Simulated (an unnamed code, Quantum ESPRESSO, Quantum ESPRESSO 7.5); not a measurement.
**Ti2CS2 MXene, 1 layer: capacitance across a vacuum gap**

How does the Fermi level of Ti2CS2 MXene, 1 layer move as charge is added against a counter-electrode?

Program: Quantum ESPRESSO 7.5. Level of theory: plane-wave DFT, PBEsol, GBRV ultrasoft pseudopotentials (geometry by the unnamed code with PAW datasets; geometry under PBE). Results are calculated unless marked as measured.

### Step 1. The starting structure

The cell holds 5 atoms: 2 S, 2 Ti and 1 C. Cell: a = 3.100 Å, b = 3.100 Å, c = 21.908 Å, α = 90.0°, β = 90.0°, γ = 120.0°. It derives from Ti2CS2. Vacuum lies along c.

### Step 2. Relaxation with the unnamed code

A relaxation in the unnamed code fixes the structure of this slab for the runs on it.

The input, input.yaml:

```yaml
crystal:
  lattice:
    - [3.10024, 0.0, 0.0]
    - [-1.55012, 2.6848865978, 0.0]
    - [0.0, 0.0, 21.9084920166]
  atoms:
    - { symbol: S, position: [0.3333333333, 0.6666666667, 0.3651552099] }
    - { symbol: Ti, position: [0.6666666667, 0.3333333333, 0.4441644771] }
    - { symbol: C, position: [0.0, 0.0, 0.5] }
    - { symbol: Ti, position: [0.3333333333, 0.6666666667, 0.5558355229] }
    - { symbol: S, position: [0.6666666667, 0.3333333333, 0.6348447901] }
kpoints:
  mp_grid: { grid: [12, 12, 1] }
hamiltonian:
  xc: pbe
scf:
  occupations: { method: fermi_dirac, width: 0.05 }
  convergence: { dr2_threshold: 1.0e-08 }
efield:
  axis: 3
  dipole_correction: true
  ramp_position: 0.97
  ramp_width: 0.04
relax:
  f_tol: 0.01
  cell: { fix: [c, alpha, beta] }
output:
  write_potential: true
  write_density: true
  volumetric_format: npy
```

Started as:

```
$ dft run input.yaml --threads 4 --pin off --max-ram 8192MiB --backend cpu --events-out ev --progress --plain --runs-dir out
```

Numbers of over 12 decimals in the logs are rounded to 6 here.

The log of the run:

```text
Warning: relax.cell: scf.convergence.dr2_threshold = 1e-8 eV is looser than the 5e-10 eV advised for a relaxation that steers and ends on the stress (1e-10 eV for each atom of the cell: 5). What an SCF threshold leaves in a stress goes as its square root, and in the free energy as the threshold itself, and one threshold admits the most on a small cell: [figures from the program's tests cut] Set scf.convergence.dr2_threshold to 5e-10 eV or tighter. The threshold is an SCF's pass mark: one that does not reach it within its budget of iterations ends unconverged, or closes short of it on a stop that the run arms, and scf.convergence.dr2_threshold's page says what that costs each kind of run
Engine: dft, aarch64-unknown-linux-gnu
Pseudopotentials: kind: paw
Pseudopotential: S, paw, valence charge 6, recommended cutoff 420 eV (normal), S.paw
Pseudopotential: Ti, paw, valence charge 12, recommended cutoff 420 eV (normal), Ti.paw
Pseudopotential: C, paw, valence charge 4, recommended cutoff 420 eV (normal), C.paw
Functional definition: PBE
  parameter kappa = 0.804
  parameter beta = 0.066725
  exchange = pbe_x(kappa = kappa, mu = beta*pi^2/3)
  correlation = pbe_c(beta = beta)
Crystal: 5 atoms, lattice volume = 182.362 Å³
Basis set: ecut = 420 eV, 3529 PW (Γ), exchange–correlation on 48×48×300 points (8 copies of the dense FFT grid, shifted against one another)
Bands: 25, of which v1, the nominal top of the filled ones, is band 20 counted from 1 (19 counted from 0)
Symmetry: 6 space group operations
k-points: 19 of 144 (time reversal used)
Non-local potential: S, projectors of the file, l = 0: 2, l = 1: 2, l = 2: 2
Non-local potential: Ti, projectors of the file, l = 0: 3, l = 1: 2, l = 2: 3, l = 3: 1
Non-local potential: C, projectors of the file, l = 0: 2, l = 1: 2, l = 2: 1
PAW form: soft (Blöchl's): semilocal exchange-correlation on the pseudo side does not see the compensation charge
PAW one-centre angular grid: S, 110 points (default); XC on 64 Gauss nodes
PAW one-centre angular grid: Ti, 590 points (default); XC on 64 Gauss nodes
PAW one-centre angular grid: C, 110 points (default); XC on 64 Gauss nodes
Initial density: superposition of atomic densities (neutral atoms: chi_scale 0, normalization atom), corrected by the library's trained network
Initial wavefunctions: pseudopotential atomic-orbital guess
Functional: x = pbe(κ = 0.804, μ = 0.219515), c = pbe(β = 0.066725)
SCF iter   1: F=—  HF=-7059.336763 eV  |F-HF|=—  |Δ(HF+E_count)|=         —  Δρ=3.72e-3  dr2=6.12e-2  ethr=1.77e-3  p=0.001 e·Å  D=5.07e-4 V/Å  ΔV_dip=-0.01 eV  dr2_dipole=1.09e-5  V_vac-E_F(+/−)=6.01/6.02 eV  ⟨swp⟩=6.9  Hψ=2436  notcnv=0
efield: sawtooth ramp at fractional position 0.9700 (set: `efield.ramp_position`, or a place that a band, a saddle search or an elastic batch's reference lends), width 0.0400; the density the first Hamiltonian is built on has a dipole p = 0.001 e·Å; the dipole correction subtracts the counter field D = 5.07e-4 V/Å, which shifts the + side's vacuum level by -0.01 eV against the − side's; the planar-averaged density in the ramp window peaks in size at 6.6e-5 e/Å³
preconditioner: auto → LDOS  [metal: Δε(μ)=0.078 eV  Ē_g=6.772 eV  σ=0.050 eV  W_gap=0.36  n_scr=14 (ndim 8)  ℏωp=13.5 eV  f_vac=0.574  D(μ)=1.91/eV (n_scr^D=8)  β→1.0]
SCF iter   2: F=—  HF=-7059.335716 eV  |F-HF|=—  |Δ(HF+E_count)|=   1.05e-3  Δρ=3.55e-3  dr2=4.52e-2  ethr=1.53e-4  p=-0.000 e·Å  D=-1.11e-4 V/Å  ΔV_dip=0.00 eV  dr2_dipole=1.06e-6  V_vac-E_F(+/−)=5.79/5.78 eV  ⟨swp⟩=2.9  Hψ=996  notcnv=0  defer=1
SCF iter   3: F=—  HF=-7059.328394 eV  |F-HF|=—  |Δ(HF+E_count)|=   7.32e-3  Δρ=7.66e-4  dr2=2.21e-3  ethr=1.13e-4  p=0.000 e·Å  D=4.69e-5 V/Å  ΔV_dip=-0.00 eV  dr2_dipole=1.47e-7  V_vac-E_F(+/−)=5.92/5.92 eV  ⟨swp⟩=2.1  Hψ=760  notcnv=0  defer=1
SCF iter   4: F=—  HF=-7059.328118 eV  |F-HF|=—  |Δ(HF+E_count)|=   2.76e-4  Δρ=1.33e-4  dr2=5.47e-5  ethr=5.53e-6  p=0.000 e·Å  D=7.21e-6 V/Å  ΔV_dip=-0.00 eV  dr2_dipole=2.01e-12  V_vac-E_F(+/−)=5.89/5.89 eV  ⟨swp⟩=3.0  Hψ=791  notcnv=0  defer=1
SCF iter   5: F=—  HF=-7059.328144 eV  |F-HF|=—  |Δ(HF+E_count)|=   2.58e-5  Δρ=2.92e-5  dr2=1.39e-6  ethr=1.37e-7  p=-0.000 e·Å  D=-1.48e-6 V/Å  ΔV_dip=0.00 eV  dr2_dipole=1.71e-9  V_vac-E_F(+/−)=5.89/5.89 eV  ⟨swp⟩=2.4  Hψ=829  notcnv=0  defer=1
SCF iter   6: F=—  HF=-7059.328153 eV  |F-HF|=—  |Δ(HF+E_count)|=   9.17e-6  Δρ=7.04e-6  dr2=9.25e-8  ethr=3.48e-9  p=-0.000 e·Å  D=-3.19e-7 V/Å  ΔV_dip=0.00 eV  dr2_dipole=1.24e-10  V_vac-E_F(+/−)=5.89/5.89 eV  ⟨swp⟩=2.8  Hψ=982  notcnv=0  defer=1
SCF iter   7: F=—  HF=-7059.328153 eV  |F-HF|=—  |Δ(HF+E_count)|=   1.13e-7  Δρ=2.01e-6  dr2=1.06e-8  ethr=2.50e-11  p=-0.000 e·Å  D=-4.43e-8 V/Å  ΔV_dip=0.00 eV  dr2_dipole=4.51e-12  V_vac-E_F(+/−)=5.89/5.89 eV  ⟨swp⟩=10.3  Hψ=3496  notcnv=0
SCF iter   8: F=-7059.328153 eV  HF=-7059.328153 eV  |F-HF|=5.88e-9  |Δ(HF+E_count)|=   4.92e-9  Δρ=5.24e-7  dr2=3.18e-10  ethr=2.50e-11  p=0.000 e·Å  D=1.48e-7 V/Å  ΔV_dip=-0.00 eV  dr2_dipole=2.07e-14  V_vac-E_F(+/−)=5.89/5.89 eV  ⟨swp⟩=9.8  Hψ=3206  notcnv=0
SCF 1 converged in 8 iterations: F = -7059.328153 eV  dr2 = 3.18e-10
  greatest PAW one-centre occupation: 0.999 electrons in one spin orbital (limit 2), on the Ti atom at site 1 (counted from 0), in its partial waves of l = 0
relax step   1: F+E_penalty+E_count = -7059.32815323 eV  Δ(F+E_penalty+E_count) = +0.000e0 eV  max|allowed force component| = 1.398e0 eV/Å  Δτ_max = 0.0000 Å  P = -0.512 GPa  Ω = 182.362 Å³  fix = [c, alpha, beta]  reactions: c -4.961 GPa  (8 SCF iters, accepted)
Crystal: 5 atoms, lattice volume = 192.571 Å³
Basis set: ecut = 420 eV, 3769 PW (Γ), exchange–correlation on 48×48×300 points (8 copies of the dense FFT grid, shifted against one another)
Initial density: handed on by an earlier stage of this run
Initial wavefunctions: those handed on with the density
iter 1 solved again at ethr=3.44e-4 eV; its pass at ethr=3.10e-3 eV (dr2=1.38e-1 eV) is discarded
SCF iter   1: F=—  HF=-7059.653934 eV  |F-HF|=—  |Δ(HF+E_count)|=         —  Δρ=7.25e-3  dr2=1.39e-1  ethr=3.44e-4  p=0.000 e·Å  D=1.59e-7 V/Å  ΔV_dip=-0.00 eV  dr2_dipole=4.02e-13  V_vac-E_F(+/−)=6.01/6.01 eV  ⟨swp⟩=1.6  Hψ=3744  notcnv=0
[...]
SCF iter   8: F=—  HF=-7059.646038 eV  |F-HF|=—  |Δ(HF+E_count)|=   7.63e-8  Δρ=2.79e-6  dr2=1.34e-8  ethr=3.80e-10  p=0.000 e·Å  D=2.52e-7 V/Å  ΔV_dip=-0.00 eV  dr2_dipole=3.89e-13  V_vac-E_F(+/−)=6.15/6.15 eV  ⟨swp⟩=2.1  Hψ=806  notcnv=0  defer=2
SCF iter   9: F=-7059.646038 eV  HF=-7059.646038 eV  |F-HF|=2.46e-11  |Δ(HF+E_count)|=   9.49e-9  Δρ=4.47e-7  dr2=5.96e-10  ethr=2.50e-11  p=0.000 e·Å  D=1.61e-7 V/Å  ΔV_dip=-0.00 eV  dr2_dipole=3.62e-13  V_vac-E_F(+/−)=6.15/6.15 eV  ⟨swp⟩=9.5  Hψ=3107  notcnv=0
SCF 3 converged in 9 iterations: F = -7059.646038 eV  dr2 = 5.96e-10
relax step   3: F+E_penalty+E_count = -7059.64603766 eV  Δ(F+E_penalty+E_count) = -1.623e-2 eV  max|allowed force component| = 4.841e-1 eV/Å  Δτ_max = 0.0645 Å  P = -0.798 GPa  Ω = 196.715 Å³  energy of the carried Pulay correction = -2.744e-3 eV  fix = [c, alpha, beta]  reactions: c -0.830 GPa  (9 SCF iters, accepted)
[...]
relax step   4: F+E_penalty+E_count = -7059.66564951 eV  Δ(F+E_penalty+E_count) = -1.961e-2 eV  max|allowed force component| = 4.299e-2 eV/Å  Δτ_max = 0.0241 Å  P = -0.007 GPa  Ω = 194.083 Å³  energy of the carried Pulay correction = -2.256e-3 eV  fix = [c, alpha, beta]  reactions: c -0.002 GPa  (8 SCF iters, accepted)
[...]
relax step   5: F+E_penalty+E_count = -7059.66575427 eV  Δ(F+E_penalty+E_count) = -1.048e-4 eV  max|allowed force component| = 6.191e-3 eV/Å  Δτ_max = 0.0016 Å  P = -0.011 GPa  Ω = 193.978 Å³  energy of the carried Pulay correction = -2.237e-3 eV  fix = [c, alpha, beta]  reactions: c -0.020 GPa  (6 SCF iters, accepted)
Initial wavefunctions: pseudopotential atomic-orbital guess (no wavefunctions were taken with the density)
iter 1 solved again at ethr=1.19e-7 eV; its pass at ethr=3.10e-3 eV (dr2=4.74e-5 eV) is discarded
SCF iter   1: F=—  HF=-7059.667616 eV  |F-HF|=—  |Δ(HF+E_count)|=         —  Δρ=1.79e-4  dr2=5.65e-6  ethr=1.19e-7  p=0.000 e·Å  D=2.56e-7 V/Å  ΔV_dip=-0.00 eV  dr2_dipole=1.22e-11  V_vac-E_F(+/−)=6.16/6.16 eV  ⟨swp⟩=4.4  Hψ=4050  notcnv=0
efield: sawtooth ramp at fractional position 0.9700 (set: `efield.ramp_position`, or a place that a band, a saddle search or an elastic batch's reference lends), width 0.0400; the density the first Hamiltonian is built on has a dipole p = 0.000 e·Å; the dipole correction subtracts the counter field D = 2.56e-7 V/Å, which shifts the + side's vacuum level by -0.00 eV against the − side's; the planar-averaged density in the ramp window peaks in size at 4.2e-6 e/Å³
preconditioner: auto → LDOS  [insulator: Δε(μ)=0.205 eV  Ē_g=6.775 eV  σ=0.050 eV  W_gap=0.77  n_scr=14 (ndim 8)  ℏωp=13.1 eV  f_vac=0.595  D(μ)=0.61/eV (n_scr^D=4)  ε∞_Penn≈4.7  β→1.0]
SCF iter   2: F=—  HF=-7059.668772 eV  |F-HF|=—  |Δ(HF+E_count)|=   1.16e-3  Δρ=6.12e-5  dr2=1.15e-5  ethr=1.41e-8  p=0.000 e·Å  D=9.23e-8 V/Å  ΔV_dip=-0.00 eV  dr2_dipole=3.47e-11  V_vac-E_F(+/−)=6.16/6.16 eV  ⟨swp⟩=3.3  Hψ=885  notcnv=0
SCF iter   3: F=—  HF=-7059.668770 eV  |F-HF|=—  |Δ(HF+E_count)|=   1.36e-6  Δρ=3.42e-5  dr2=3.58e-6  ethr=1.41e-8  p=0.000 e·Å  D=5.94e-7 V/Å  ΔV_dip=-0.00 eV  dr2_dipole=1.04e-11  V_vac-E_F(+/−)=6.16/6.16 eV  ⟨swp⟩=2.0  Hψ=667  notcnv=0
SCF iter   4: F=—  HF=-7059.668769 eV  |F-HF|=—  |Δ(HF+E_count)|=   7.52e-7  Δρ=8.66e-6  dr2=4.84e-7  ethr=8.95e-9  p=0.000 e·Å  D=2.60e-8 V/Å  ΔV_dip=-0.00 eV  dr2_dipole=1.03e-13  V_vac-E_F(+/−)=6.16/6.16 eV  ⟨swp⟩=2.0  Hψ=644  notcnv=0
SCF iter   5: F=—  HF=-7059.668769 eV  |F-HF|=—  |Δ(HF+E_count)|=   1.00e-7  Δρ=2.19e-6  dr2=1.65e-8  ethr=1.21e-9  p=0.000 e·Å  D=1.94e-7 V/Å  ΔV_dip=-0.00 eV  dr2_dipole=4.56e-13  V_vac-E_F(+/−)=6.16/6.16 eV  ⟨swp⟩=2.0  Hψ=651  notcnv=0
SCF iter   6: F=-7059.668770 eV  HF=-7059.668770 eV  |F-HF|=1.59e-9  |Δ(HF+E_count)|=   5.07e-8  Δρ=4.61e-7  dr2=4.07e-10  ethr=2.50e-11  p=0.000 e·Å  D=1.64e-7 V/Å  ΔV_dip=-0.00 eV  dr2_dipole=1.56e-14  V_vac-E_F(+/−)=6.16/6.16 eV  ⟨swp⟩=10.9  Hψ=3478  notcnv=0
SCF 6 converged in 6 iterations: F = -7059.668770 eV  dr2 = 4.07e-10
relax step   6: F+E_penalty+E_count = -7059.66876955 eV  Δ(F+E_penalty+E_count) = -3.015e-3 eV  max|allowed force component| = 6.147e-3 eV/Å  Δτ_max = 0.0000 Å  P = +0.009 GPa  Ω = 193.978 Å³  fix = [c, alpha, beta]  reactions: c -0.012 GPa  stress off target by 1.89e-2 GPa on what of the cell is left free  SCF on the basis re-selected at this cell (its energy is not comparable with the rows above)  (6 SCF iters)
basis re-selected at this cell: Δ(F+E_penalty+E_count) = -3.015e-3 eV, ΔP = +0.020 GPa vs the last step (what re-selecting the basis moved, of the pressure what is left beyond the Pulay correction that the steps carried, after the strain that the cell walked since its last selection, with what the two solves' SCF thresholds leave and, on support functions, any second-order correction that the steps lacked; it is no m [...]
SCF converged after 6 iterations
Free energy (F): -7059.668770 eV
Harris-Foulkes:  -7059.668770 eV  (|F-HF|=1.59e-9)
Internal energy: -7059.662900 eV  (E = F + TS)
E sigma→0 (E₀):  -7059.665835 eV
Entropy (-TS):   -0.005870 eV (-1.174 meV/atom)
Fermi energy:    0.017955 eV
Dipole field:    D = -0.000000 V/Å  (p = -0.000000 e·Å, saw-weighted, corrected)
Work function:   Φ+ = 6.1640 eV   Φ− = 6.1640 eV
Levels:          The Fermi level and band energies are counted from a zero that moves with the ramp; work functions are not
--- Per-component energies (eV) ---
  E_band       = -734.302309
  E_kinetic    = 846.747693
  E_local      = -31979.900863  (includes V_loc(G=0)·N_el)
  E_nonlocal   = 95.056464
  E_hartree    = 15569.629557
  E_xc         = -439.554253
  E_vxc        = -481.484711  (∫ρ·V_xc dr)
  E_paw        = -3392.160190  (= ΣΔE_a)
  E_vpaw       = -353.981905  (= ΣTr[D̂ρ^β])
  E_aug_tail   = 0.000266  (compensation charges beyond the density's cutoff)
  E_efield     = 0.000000  (sawtooth field / dipole correction)
  E_vefield    = 0.000000  (∫n·V_field dr)
  E_ewald      = 12240.518426
  E_smearing   = -0.005870  (= −TS)
  E_closure    = -0.000000  (closes the sum)
  Σ components = -7059.668770   (vs F -7059.668770, Δ=0.00e0)
--- Forces (eV/Å), atoms counted from 1 ---
  atom   1  S      0.00000000    -0.00000000     0.00524810
  atom   2  Ti    -0.00000000     0.00000000    -0.00614597
  atom   3  C      0.00000000     0.00000000     0.00000616
  atom   4  Ti     0.00000000    -0.00000000     0.00614746
  atom   5  S      0.00000000     0.00000000    -0.00525580
  max |Σ_I F_I| component: 4.11e-8 eV/Å
--- Stress (GPa, compression-positive) ---
        0.018922       0.000000       0.000000
        0.000000       0.018922      -0.000000
        0.000000      -0.000000      -0.011571
  P = ⅓ Tr σ = 0.0088 GPa (0.088 kbar)
--- Band table (eV; the first three rows and the last of 19) ---
  k-point 0: bands = [... 16 lower, -0.7317, -0.6658, 0.8891, 0.8891, 1.1168, 1.1868, 1.1868, 2.0839, ... 1 higher]
  k-point 1: bands = [... 16 lower, -0.7494, -0.3798, 0.1327, 0.4080, 0.9523, 1.5206, 1.6106, 2.1233, ... 1 higher]
  k-point 2: bands = [... 16 lower, -1.1237, -0.8443, -0.4260, -0.0723, 0.6340, 1.6634, 1.8366, 2.3086, ... 1 higher]
  k-point 18: bands = [... 16 lower, -2.7248, -2.0953, -2.0439, -2.0439, 1.9650, 2.1465, 2.1465, 2.8624, ... 1 higher]
--- Relaxed structure (5 steps of the walk, 5 accepted, 1 SCFs on fresh bases) ---
  F+E_penalty+E_count = -7059.66876955 eV   max|allowed force component| = 6.147e-3 eV/Å   (the final SCF, on the basis selected at the relaxed cell)
  cell:  # Å, volume = 193.9780 Å³
    - [3.197457, 0, 0]
    - [-1.598728, 2.769079, 0]
    - [0, 0, 21.9084920166]
  atoms:
    - { symbol: S, position: [0.333333, 0.666667, 0.374084] }
    - { symbol: Ti, position: [0.666667, 0.333333, 0.444502] }
    - { symbol: C, position: [0, 0, 0.500000] }
    - { symbol: Ti, position: [0.333333, 0.666667, 0.555498] }
    - { symbol: S, position: [0.666667, 0.333333, 0.625916] }
```

Run time: 14 s. Hardware: 4 threads of Arm Neoverse V2, shared host; peak memory 0.45 GiB.

Step by step:

```csv
step,energy less that of the first step (eV),largest force component (eV/Å),pressure (GPa),volume (Å³)
1,0.0000,1.3977,-0.51,182.36
2,-0.3017,0.9245,0.45,192.57
3,-0.3179,0.4841,-0.80,196.71
4,-0.3375,0.0430,-0.01,194.08
5,-0.3376,0.0062,-0.01,193.98
6*,-0.3406,0.0061,0.01,193.98
```

Relaxation steps marked * repeat the geometry before them on a plane-wave basis chosen anew for their cell, so energy and pressure can jump there.

```csv
cell as run,before,after,change
a (Å),3.100,3.197,+3.1 %
b (Å),3.100,3.197,+3.1 %
```

The atoms that moved most (Å, along periodic axes as changes of fractional coordinates times the final cell, across vacuum about the mean position):

```csv
atom,dx,dy,dz,length
S1,0.000,0.000,0.196,0.196
S5,0.000,0.000,-0.196,0.196
Ti4,0.000,0.000,-0.007,0.007
Ti2,0.000,0.000,0.007,0.007
```

The relaxed structure:

```cif
data_structure
_symmetry_space_group_name_H-M 'P 1'
_symmetry_Int_Tables_number 1
_cell_length_a 3.1975
_cell_length_b 3.1975
_cell_length_c 21.9085
_cell_angle_alpha 90.000
_cell_angle_beta 90.000
_cell_angle_gamma 120.000
_cell_volume 193.98
loop_
_atom_site_label
_atom_site_type_symbol
_atom_site_fract_x
_atom_site_fract_y
_atom_site_fract_z
_atom_site_occupancy
S1 S 0.33333 0.66667 0.37408 1
Ti2 Ti 0.66667 0.33333 0.44450 1
C3 C 0.00000 0.00000 0.50000 1
Ti4 Ti 0.33333 0.66667 0.55550 1
S5 S 0.66667 0.33333 0.62592 1
```

This step gave:

| Quantity | Value |
| --- | --- |
| free energy | -7059.6688 eV |
| energy at zero smearing | -7059.6658 eV |
| smearing term TS | 0.005870 eV |
| Fermi energy | 0.01795 eV |
| symmetry operations | 6 |
| work function of the upper face | 6.164 eV |
| work function of the lower face | 6.164 eV |
| dipole along the normal | -7.41e-9 e·Å |

(Continued in part 2 of 6.)

[Logs are printed without paths, hosts, clocks, repeated set-up lines and the standing remarks that a program may print on its own settings, such as how far it seeks lower states.]

[Hosts, paths, dates, database ids (printed as entryN), source tags and the programs' standing remarks are cut or masked in the printed files.]

[Maps of the electrostatic potential energy from the unnamed code leave out the sawtooth potential of an applied field or a dipole correction, so their vacuum need not be flat; planar profiles and work functions include it.]
